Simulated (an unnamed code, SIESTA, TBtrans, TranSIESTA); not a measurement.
# Transport through 2 Zr atoms in a Sn chain, part 3 of 4

A study of how the conductance of 2 Zr atoms in a Sn chain changes with the level of theory. The current runs along the third cell vector; the first and last atoms are layers of the leads.

SIESTA 5.4.2, TranSIESTA 5.4.2, TBtrans 5.4.2 and the unnamed code; PBE, numerical atomic orbitals (DZP), PseudoDojo norm-conserving files converted to PSML; other levels are named step by step (the session's first sound run).

So far, transmission at the Fermi level: step 4 (T(E) at 0 V, case PBE, DZP) 2.69; step 7 (transmission at zero bias, case two zetas on s and p semicore shells) 2.68. Also open channels of the lead: step 4 3.00.

### 8. Self-consistent junction, 0 V, case basis TZP

This step: PBE, numerical atomic orbitals (TZP), PseudoDojo norm-conserving files converted to PSML; open system by non-equilibrium Green functions (TranSIESTA 5.4.2).

Changed here: basis TZP. A smaller basis is cheaper as a rule and a larger one more complete; the conductance shows what that is worth. The electrode was run again at this level first.

File DEV.fdf:

```
SystemLabel DEV
NumberOfAtoms 12
NumberOfSpecies 2
%block ChemicalSpeciesLabel
  1 50 Sn
  2 40 Zr
%endblock ChemicalSpeciesLabel
LatticeConstant 1.0 Ang
%block LatticeVectors
  9.000000 0.000000 0.000000
  0.000000 9.000000 0.000000
  0.000000 0.000000 32.586600
%endblock LatticeVectors
AtomicCoordinatesFormat Ang
%block AtomicCoordinatesAndAtomicSpecies
  4.500000 4.500000 1.375000 1
  4.500000 4.500000 4.125000 1
  4.500000 4.500000 6.875000 1
  4.500000 4.500000 9.625000 1
  4.500000 4.500000 12.375000 1
  4.500000 4.500000 14.993300 2
  4.500000 4.500000 17.593300 2
  4.500000 4.500000 20.211600 1
  4.500000 4.500000 22.961600 1
  4.500000 4.500000 25.711600 1
  4.500000 4.500000 28.461600 1
  4.500000 4.500000 31.211600 1
%endblock AtomicCoordinatesAndAtomicSpecies
XC.Functional GGA
XC.Authors PBE
PAO.BasisSize TZP
PAO.EnergyShift 0.01 Ry
PAO.SplitNorm 0.15
Mesh.Cutoff 300 Ry
ElectronicTemperature 300 K
Spin non-polarized
MaxSCFIterations 200
SCF.MustConverge true
SCF.DM.Tolerance 0.002
SCF.H.Tolerance 0.03 eV
TS.SCF.DM.Tolerance 0.0001
TS.SCF.H.Tolerance 2.205e-04 Ry
SCF.Mixer.Method Pulay
SCF.Mixer.Weight 0.1
SCF.Mixer.History 10
WriteMullikenPop 1
%block kgrid.MonkhorstPack
  1 0 0 0.0
  0 1 0 0.0
  0 0 5 0.0
%endblock kgrid.MonkhorstPack
%block TS.Elecs
  Left
  Right
%endblock TS.Elecs
%block TS.Elec.Left
  HS ELEC.TSHS
  DM-init bulk
  chemical-potential Left
  semi-inf-direction -A3
  electrode-position 1
  bulk true
  Eta 0.0001 eV
  Out-of-core true
  tbt.Out-of-core false
%endblock TS.Elec.Left
%block TS.Elec.Right
  HS ELEC.TSHS
  DM-init bulk
  chemical-potential Right
  semi-inf-direction +A3
  electrode-position end -1
  bulk true
  Eta 0.0001 eV
  Out-of-core true
  tbt.Out-of-core false
%endblock TS.Elec.Right
%block TS.ChemPots
  Left
  Right
%endblock TS.ChemPots
%block TS.ChemPot.Left
  mu V/2
  contour.eq
    begin
      C-Left
      T-Left
    end
%endblock TS.ChemPot.Left
%block TS.Contour.C-Left
  part circle
  from -70.0 eV + V/2 to -10 kT + V/2
  points 40
  method g-legendre
%endblock TS.Contour.C-Left
%block TS.Contour.T-Left
  part tail
  from prev to inf
  points 10
  method g-fermi
%endblock TS.Contour.T-Left
%block TS.ChemPot.Right
  mu -V/2
  contour.eq
    begin
      C-Right
      T-Right
    end
%endblock TS.ChemPot.Right
%block TS.Contour.C-Right
  part circle
  from -70.0 eV - V/2 to -10 kT - V/2
  points 40
  method g-legendre
%endblock TS.Contour.C-Right
%block TS.Contour.T-Right
  part tail
  from prev to inf
  points 10
  method g-fermi
%endblock TS.Contour.T-Right
TS.Elecs.Neglect.Principal true
TS.Contours.Eq.Pole 2.5 eV
%block TS.Contours.nEq
  neq
%endblock TS.Contours.nEq
%block TS.Contour.nEq.neq
  part line
  from -|V|/2 - 5 kT to |V|/2 + 5 kT
  delta 0.02 eV
  method mid-rule
%endblock TS.Contour.nEq.neq
SaveElectrostaticPotential true
DM.UseSaveDM true
SolutionMethod transiesta
TS.Voltage 0 eV
TS.SCF.dQ.Converge false
TS.Contours.nEq.Eta 0.005 eV
```

Started as:

```
> OMP_NUM_THREADS=1 mpirun -n 2 siesta DEV.fdf > tzp.scf0.out
```

What it wrote:

```text
[...]
initatomlists: Number of atoms, orbitals, and projectors:     12   270   216
siesta: k-grid: Number of k-points = 3
ts: Voltage                                         =    0.0000 Volts
Attempting to read DM, EDM from TSDE file... Failed...
Attempting to read DM from file... Failed...
InitMesh: MESH = 96 x 96 x 360 = 3317760
[...]
iscf     Eharris(eV)        E_KS(eV)     FreeEng(eV)     dDmax    Ef(eV) dHmax(eV)
[...]
ts-scf:   10   -28188.119571   -28188.160848   -28188.160848  0.000973 -4.107611  0.010239
[...]
ts-q:    78.938    40.945     1.049    40.945     1.049 -0.195E-01
ts-scf:   13   -28188.142810   -28188.140755   -28188.140755  0.000027 -4.107611  0.000353
[...]
SCF Convergence by DM+H criterion
max |DM_out - DM_in|         :     0.0000274225
max |H_out - H_in|      (eV) :     0.0003533737
     Q(TS) - Q(dev)          :    -0.0195229545
SCF cycle converged after 13 iterations
Total charge                  [Q]  :    163.98048
Excess charge                [dQ]  : -1.95230E-02
siesta:         Total =  -24164.318677
siesta:         Fermi =      -4.107611
dhscf: Vacuum level (max, mean) =    0.006619   -0.184139 eV
Job completed
```

The open region is not held to a fixed charge; it ends 0.019 electron under neutrality, which is small. The largest force on an atom between the electrode layers and over 3 Å from them is 2.9 eV/Å, so this geometry lies well off its minimum at this level.

### 9. T(E) at 0 V, case basis TZP

This step: PBE, numerical atomic orbitals (TZP), PseudoDojo norm-conserving files converted to PSML; open system by non-equilibrium Green functions (TBtrans 5.4.2).

File TBT.fdf:

```
TS.Voltage 0 eV
%block TBT.k
  1 0 0 0.0
  0 1 0 0.0
  0 0 1 0.0
%endblock TBT.k
%block TBT.Contour.line
  from -2.0125 eV to 2.0125 eV
  delta 0.025 eV
  method mid-rule
%endblock TBT.Contour.line
TBT.T.Bulk true
TBT.DOS.Gf true
TBT.T.Eig 3
TBT.Elecs.Eta 0.0001 eV
TBT.DOS.A true
TBT.Current.Orb true
%include DEV.fdf
```

Started as:

```
> OMP_NUM_THREADS=1 mpirun -n 2 tbtrans TBT.fdf > tzp.tbt0.out
```

What it wrote:

```text
[set-up: chosen lines alone; mixer, timer, moment and ruler lines and repeats of a warning are left out throughout]
                           *  WELCOME TO TBtrans  *
reinit: Reading from file TBT.fdf
reinit: System Label: DEV
tbt: Number of transport k-points = 1
tbt: Electronic temperature (reference)             =  300.0000 K
tbt: No applied bias
tbt:           >> Electrodes <<
tbt: >> Left
tbt:   Chemical shift                               =    0.000000 eV
tbt:   Electronic temperature                       =  300.000000 K
[...]
tbt:   Chemical shift                               =    0.000000 eV
tbt:   Electronic temperature                       =  300.000000 K
tbt:   Electrode self-energy imaginary Eta          =  0.1000E-03 eV
ts:              >> TBtrans contour <<
 Left principal cell is perfect!
 Right principal cell is perfect!
Region (6): [A]-device
  [ 4 -- 9 ]
  [ 1 -- 3 ]
  [ 4 -- 6 ]
  [ 10 -- 12 ]
  [ 7 -- 9 ]
Region (3): [TRI] device region
tbt: Estimated file size of DEV.TBT.nc: 8.303 MB
[...]
Currents (ensure entire Fermi function window):
Left -> Right, V [V] / I [A]:  0.00000     V /  0.00000     A
Left -> Right, V [V] / P [W]:  0.00000     V /  0.00000     W
```

One spin. Transmission against energy, zero at the Fermi level:

| energy (eV) | transmission |
| --- | --- |
| -2.000 | 0.350 |
| -1.900 | 0.361 |
| -1.800 | 0.375 |
| -1.700 | 0.393 |
| -1.600 | 0.413 |
| -1.500 | 0.437 |
| -1.400 | 0.465 |
| -1.300 | 0.497 |
| -1.200 | 0.535 |
| -1.100 | 0.582 |
| -1.000 | 0.640 |
| -0.900 | 0.719 |
| -0.800 | 1.38 |
| -0.700 | 2.85 |
| -0.675 | 2.90 |
| -0.600 | 2.27 |
| -0.500 | 2.10 |
| -0.400 | 2.34 |
| -0.300 | 2.48 |
| -0.200 | 2.57 |
| -0.100 | 2.64 |
| 0.000 | 2.69 |
| 0.100 | 2.73 |
| 0.200 | 2.74 |
| 0.300 | 2.73 |
| 0.400 | 2.68 |
| 0.500 | 2.60 |
| 0.600 | 2.49 |
| 0.700 | 2.35 |
| 0.800 | 2.19 |
| 0.900 | 2.04 |
| 1.000 | 1.88 |
| 1.100 | 1.64 |
| 1.200 | 0.768 |
| 1.300 | 1.23 |
| 1.325 | 1.23 |
| 1.400 | 1.21 |
| 1.500 | 1.14 |
| 1.600 | 1.06 |
| 1.700 | 0.985 |
| 1.800 | 0.914 |
| 1.900 | 0.848 |
| 2.000 | 0.787 |

The conductance is 2.69 G0, within 0.5 % of that of the case PBE, DZP. The largest eigenchannels at the Fermi level pass 0.99, 0.99 and 0.71. The density of states has a one-point peak at +0.17 eV that leaves no mark in T(E): a state that the leads don't reach. Once a bias window covers it, its filling is not fixed by the method. By hand: Mott's formula S = −(π²k²T/3e) d ln T/dE has the factor 7.33 µV/K × eV at 300 K; T(−0.05 eV) = 2.669 and T(+0.05 eV) = 2.714 give a slope of 0.167 per eV and S ≈ -1.22 µV/K, against -1.21 from the full integral.

### 10. The junction at zero bias, case basis SZ

This step: PBE, numerical atomic orbitals (SZ), PseudoDojo norm-conserving files converted to PSML; open system by non-equilibrium Green functions (TranSIESTA 5.4.2).

Changed here: basis SZ. A smaller basis is cheaper as a rule and a larger one more complete; the conductance shows what that is worth. The electrode was run again at this level first.

Edit DEV.fdf of step 8 so:

```diff
@@ -30,3 +30,3 @@
 XC.Authors PBE
-PAO.BasisSize TZP
+PAO.BasisSize SZ
 PAO.EnergyShift 0.01 Ry
```

Started as:

```
> OMP_NUM_THREADS=1 mpirun -n 2 siesta DEV.fdf > sz.scf0.out
```

What it wrote:

```text
[...]
initatomlists: Number of atoms, orbitals, and projectors:     12   110   216
siesta: k-grid: Number of k-points = 3
ts: Voltage                                         =    0.0000 Volts
Attempting to read DM, EDM from TSDE file... Failed...
Attempting to read DM from file... Failed...
InitMesh: MESH = 96 x 96 x 360 = 3317760
[...]
iscf     Eharris(eV)        E_KS(eV)     FreeEng(eV)     dDmax    Ef(eV) dHmax(eV)
[...]
ts-scf:   12   -28230.092835   -28230.063432   -28230.063432  0.001605 -4.033158  0.197155
[...]
ts-q:    79.184    41.243     0.748    41.243     0.748 -0.759E-01
ts-scf:   15   -28230.007661   -28230.007590   -28230.007590  0.000010 -4.033158  0.000620
[...]
SCF Convergence by DM+H criterion
max |DM_out - DM_in|         :     0.0000103991
max |H_out - H_in|      (eV) :     0.0006197607
     Q(TS) - Q(dev)          :    -0.0759295822
SCF cycle converged after 15 iterations
Total charge                  [Q]  :    163.92407
Excess charge                [dQ]  : -7.59296E-02
siesta:         Total =  -24152.938228
siesta:         Fermi =      -4.033158
dhscf: Vacuum level (max, mean) =    0.032419   -0.393609 eV
Job completed
```

The open region is not held to a fixed charge; it ends 0.076 electron under neutrality, which can shift levels. The largest force on an atom between the electrode layers and over 3 Å from them is 3.0 eV/Å, so this geometry lies far from its minimum at this level.

### 11. Transmission at zero bias, case basis SZ

This step: PBE, numerical atomic orbitals (SZ), PseudoDojo norm-conserving files converted to PSML; open system by non-equilibrium Green functions (TBtrans 5.4.2).

TBT.fdf is that of step 9.

Started as:

```
> OMP_NUM_THREADS=1 mpirun -n 2 tbtrans TBT.fdf > sz.tbt0.out
```

What it wrote:

```text
[set-up: chosen lines alone; mixer, timer, moment and ruler lines and repeats of a warning are left out throughout]
                           *  WELCOME TO TBtrans  *
reinit: Reading from file TBT.fdf
reinit: System Label: DEV
tbt: Number of transport k-points = 1
tbt: Electronic temperature (reference)             =  300.0000 K
tbt: No applied bias
tbt:           >> Electrodes <<
tbt: >> Left
tbt:   Chemical shift                               =    0.000000 eV
tbt:   Electronic temperature                       =  300.000000 K
[...]
tbt:   Chemical shift                               =    0.000000 eV
tbt:   Electronic temperature                       =  300.000000 K
tbt:   Electrode self-energy imaginary Eta          =  0.1000E-03 eV
ts:              >> TBtrans contour <<
 Left principal cell is perfect!
 Right principal cell is perfect!
Region (6): [A]-device
  [ 4 -- 9 ]
  [ 1 -- 3 ]
  [ 4 -- 6 ]
  [ 10 -- 12 ]
  [ 7 -- 9 ]
Region (3): [TRI] device region
tbt: Estimated file size of DEV.TBT.nc: 1.344 MB
[...]
Currents (ensure entire Fermi function window):
Left -> Right, V [V] / I [A]:  0.00000     V /  0.00000     A
Left -> Right, V [V] / P [W]:  0.00000     V /  0.00000     W
```

One spin. Transmission against energy, zero at the Fermi level:

energy (eV), transmission and a bar:
```
   -2.000       0.44 ####
   -1.900       0.47 #####
   -1.800       0.50 #####
   -1.700       0.55 #####
   -1.600       0.60 ######
   -1.500       0.67 #######
   -1.400       0.76 ########
   -1.300       0.88 #########
   -1.200       0.99 ##########
   -1.175       1.00 ##########
   -1.100       0.92 #########
   -1.000       0.43 ####
   -0.900       0.05 
   -0.800       1.98 #####################
   -0.700       2.07 ######################
   -0.600       2.16 #######################
   -0.500       2.24 ########################
   -0.400       2.31 ########################
   -0.300       2.37 #########################
   -0.200       2.43 ##########################
   -0.100       2.48 ##########################
    0.000       2.53 ###########################
    0.100       2.57 ###########################
    0.200       2.62 ############################
    0.300       2.65 ############################
    0.400       2.67 ############################
    0.500       2.68 ############################
    0.600       2.67 ############################
    0.700       2.58 ###########################
    0.800       2.30 ########################
    0.900       2.05 ######################
    1.000       2.70 #############################
    1.100       2.82 ##############################
    1.150       2.83 ##############################
    1.200       2.82 ##############################
    1.300       2.79 ##############################
    1.400       2.74 #############################
    1.500       2.69 ############################
    1.600       2.63 ############################
    1.700       2.56 ###########################
    1.800       2.49 ##########################
    1.900       2.41 ##########################
    2.000       2.33 #########################
```

The conductance is 2.53 G0, 5.9 % under that of the case PBE, DZP. The largest eigenchannels at the Fermi level pass 1.00, 1.00 and 0.53.

### 12. The junction at zero bias, case basis DZ

This step: PBE, numerical atomic orbitals (DZ), PseudoDojo norm-conserving files converted to PSML; open system by non-equilibrium Green functions (TranSIESTA 5.4.2).

Changed here: basis DZ. A smaller basis is cheaper as a rule and a larger one more complete; the conductance shows what that is worth. The electrode was run again at this level first.

Edit DEV.fdf of step 10 so:

```diff
@@ -30,3 +30,3 @@
 XC.Authors PBE
-PAO.BasisSize SZ
+PAO.BasisSize DZ
 PAO.EnergyShift 0.01 Ry
```

Started as:

```
> OMP_NUM_THREADS=1 mpirun -n 2 siesta DEV.fdf > dz.scf0.out
```

What it wrote:

```text
[...]
initatomlists: Number of atoms, orbitals, and projectors:     12   162   216
siesta: k-grid: Number of k-points = 3
ts: Voltage                                         =    0.0000 Volts
Attempting to read DM, EDM from TSDE file... Failed...
Attempting to read DM from file... Failed...
InitMesh: MESH = 96 x 96 x 360 = 3317760
[...]
iscf     Eharris(eV)        E_KS(eV)     FreeEng(eV)     dDmax    Ef(eV) dHmax(eV)
[...]
ts-scf:   12   -28233.426526   -28233.368179   -28233.368179  0.004828 -3.932034  0.072604
[...]
ts-q:    79.195    41.215     0.771    41.215     0.771 -0.476E-01
ts-scf:   15   -28233.390015   -28233.389940   -28233.389940  0.000023 -3.932034  0.000121
[...]
SCF Convergence by DM+H criterion
max |DM_out - DM_in|         :     0.0000233301
max |H_out - H_in|      (eV) :     0.0001205826
     Q(TS) - Q(dev)          :    -0.0476039627
SCF cycle converged after 15 iterations
Total charge                  [Q]  :    163.95240
Excess charge                [dQ]  : -4.76040E-02
siesta:         Total =  -24155.822047
siesta:         Fermi =      -3.932034
dhscf: Vacuum level (max, mean) =    0.005346   -0.273371 eV
Job completed
```

The open region is not held to a fixed charge; it ends 0.048 electron under neutrality, which can shift levels. The largest force on an atom between the electrode layers and over 3 Å from them is 2.7 eV/Å, so this geometry lies well off its minimum at this level.

### 13. T(E) at 0 V, case basis DZ

This step: PBE, numerical atomic orbitals (DZ), PseudoDojo norm-conserving files converted to PSML; open system by non-equilibrium Green functions (TBtrans 5.4.2).

TBT.fdf is that of step 11.

Started as:

```
> OMP_NUM_THREADS=1 mpirun -n 2 tbtrans TBT.fdf > dz.tbt0.out
```

What it wrote:

```text
[set-up: chosen lines alone; mixer, timer, moment and ruler lines and repeats of a warning are left out throughout]
                           *  WELCOME TO TBtrans  *
reinit: Reading from file TBT.fdf
reinit: System Label: DEV
tbt: Number of transport k-points = 1
tbt: Electronic temperature (reference)             =  300.0000 K
tbt: No applied bias
tbt:           >> Electrodes <<
tbt: >> Left
tbt:   Chemical shift                               =    0.000000 eV
tbt:   Electronic temperature                       =  300.000000 K
[...]
tbt:   Chemical shift                               =    0.000000 eV
tbt:   Electronic temperature                       =  300.000000 K
tbt:   Electrode self-energy imaginary Eta          =  0.1000E-03 eV
ts:              >> TBtrans contour <<
 Left principal cell is perfect!
 Right principal cell is perfect!
Region (6): [A]-device
  [ 4 -- 9 ]
  [ 1 -- 3 ]
  [ 4 -- 6 ]
  [ 10 -- 12 ]
  [ 7 -- 9 ]
Region (3): [TRI] device region
tbt: Estimated file size of DEV.TBT.nc: 3.015 MB
[...]
Currents (ensure entire Fermi function window):
Left -> Right, V [V] / I [A]:  0.00000     V /  0.00000     A
Left -> Right, V [V] / P [W]:  0.00000     V /  0.00000     W
```

One spin. Transmission against energy, zero at the Fermi level:

| energy (eV) | transmission |
| --- | --- |
| -2.000 | 0.385 |
| -1.800 | 0.434 |
| -1.600 | 0.507 |
| -1.400 | 0.618 |
| -1.200 | 0.809 |
| -1.050 | 0.997 |
| -1.000 | 0.955 |
| -0.800 | 1.82 |
| -0.600 | 2.24 |
| -0.400 | 2.44 |
| -0.200 | 2.58 |
| 0.000 | 2.69 |
| 0.200 | 2.79 |
| 0.400 | 2.86 |
| 0.600 | 2.89 |
| 0.800 | 2.81 |
| 1.000 | 2.30 |
| 1.200 | 2.73 |
| 1.400 | 2.66 |
| 1.600 | 2.54 |
| 1.800 | 2.40 |
| 2.000 | 2.25 |

The conductance is 2.69 G0, within 0.5 % of that of the case PBE, DZP. The largest eigenchannels at the Fermi level pass 1.00, 1.00 and 0.69.

(Continued in part 4 of 4.)

[Logs are printed without paths, hosts, clocks, repeated set-up lines and the standing remarks that a program may print on its own settings, such as how far it seeks lower states.]

[Hosts, paths, dates, database ids (printed as entryN), source tags and the programs' standing remarks are cut or masked in the printed files.]

[The hand estimate by Mott's formula is printed only where it lies within 25 % of the full integral.]
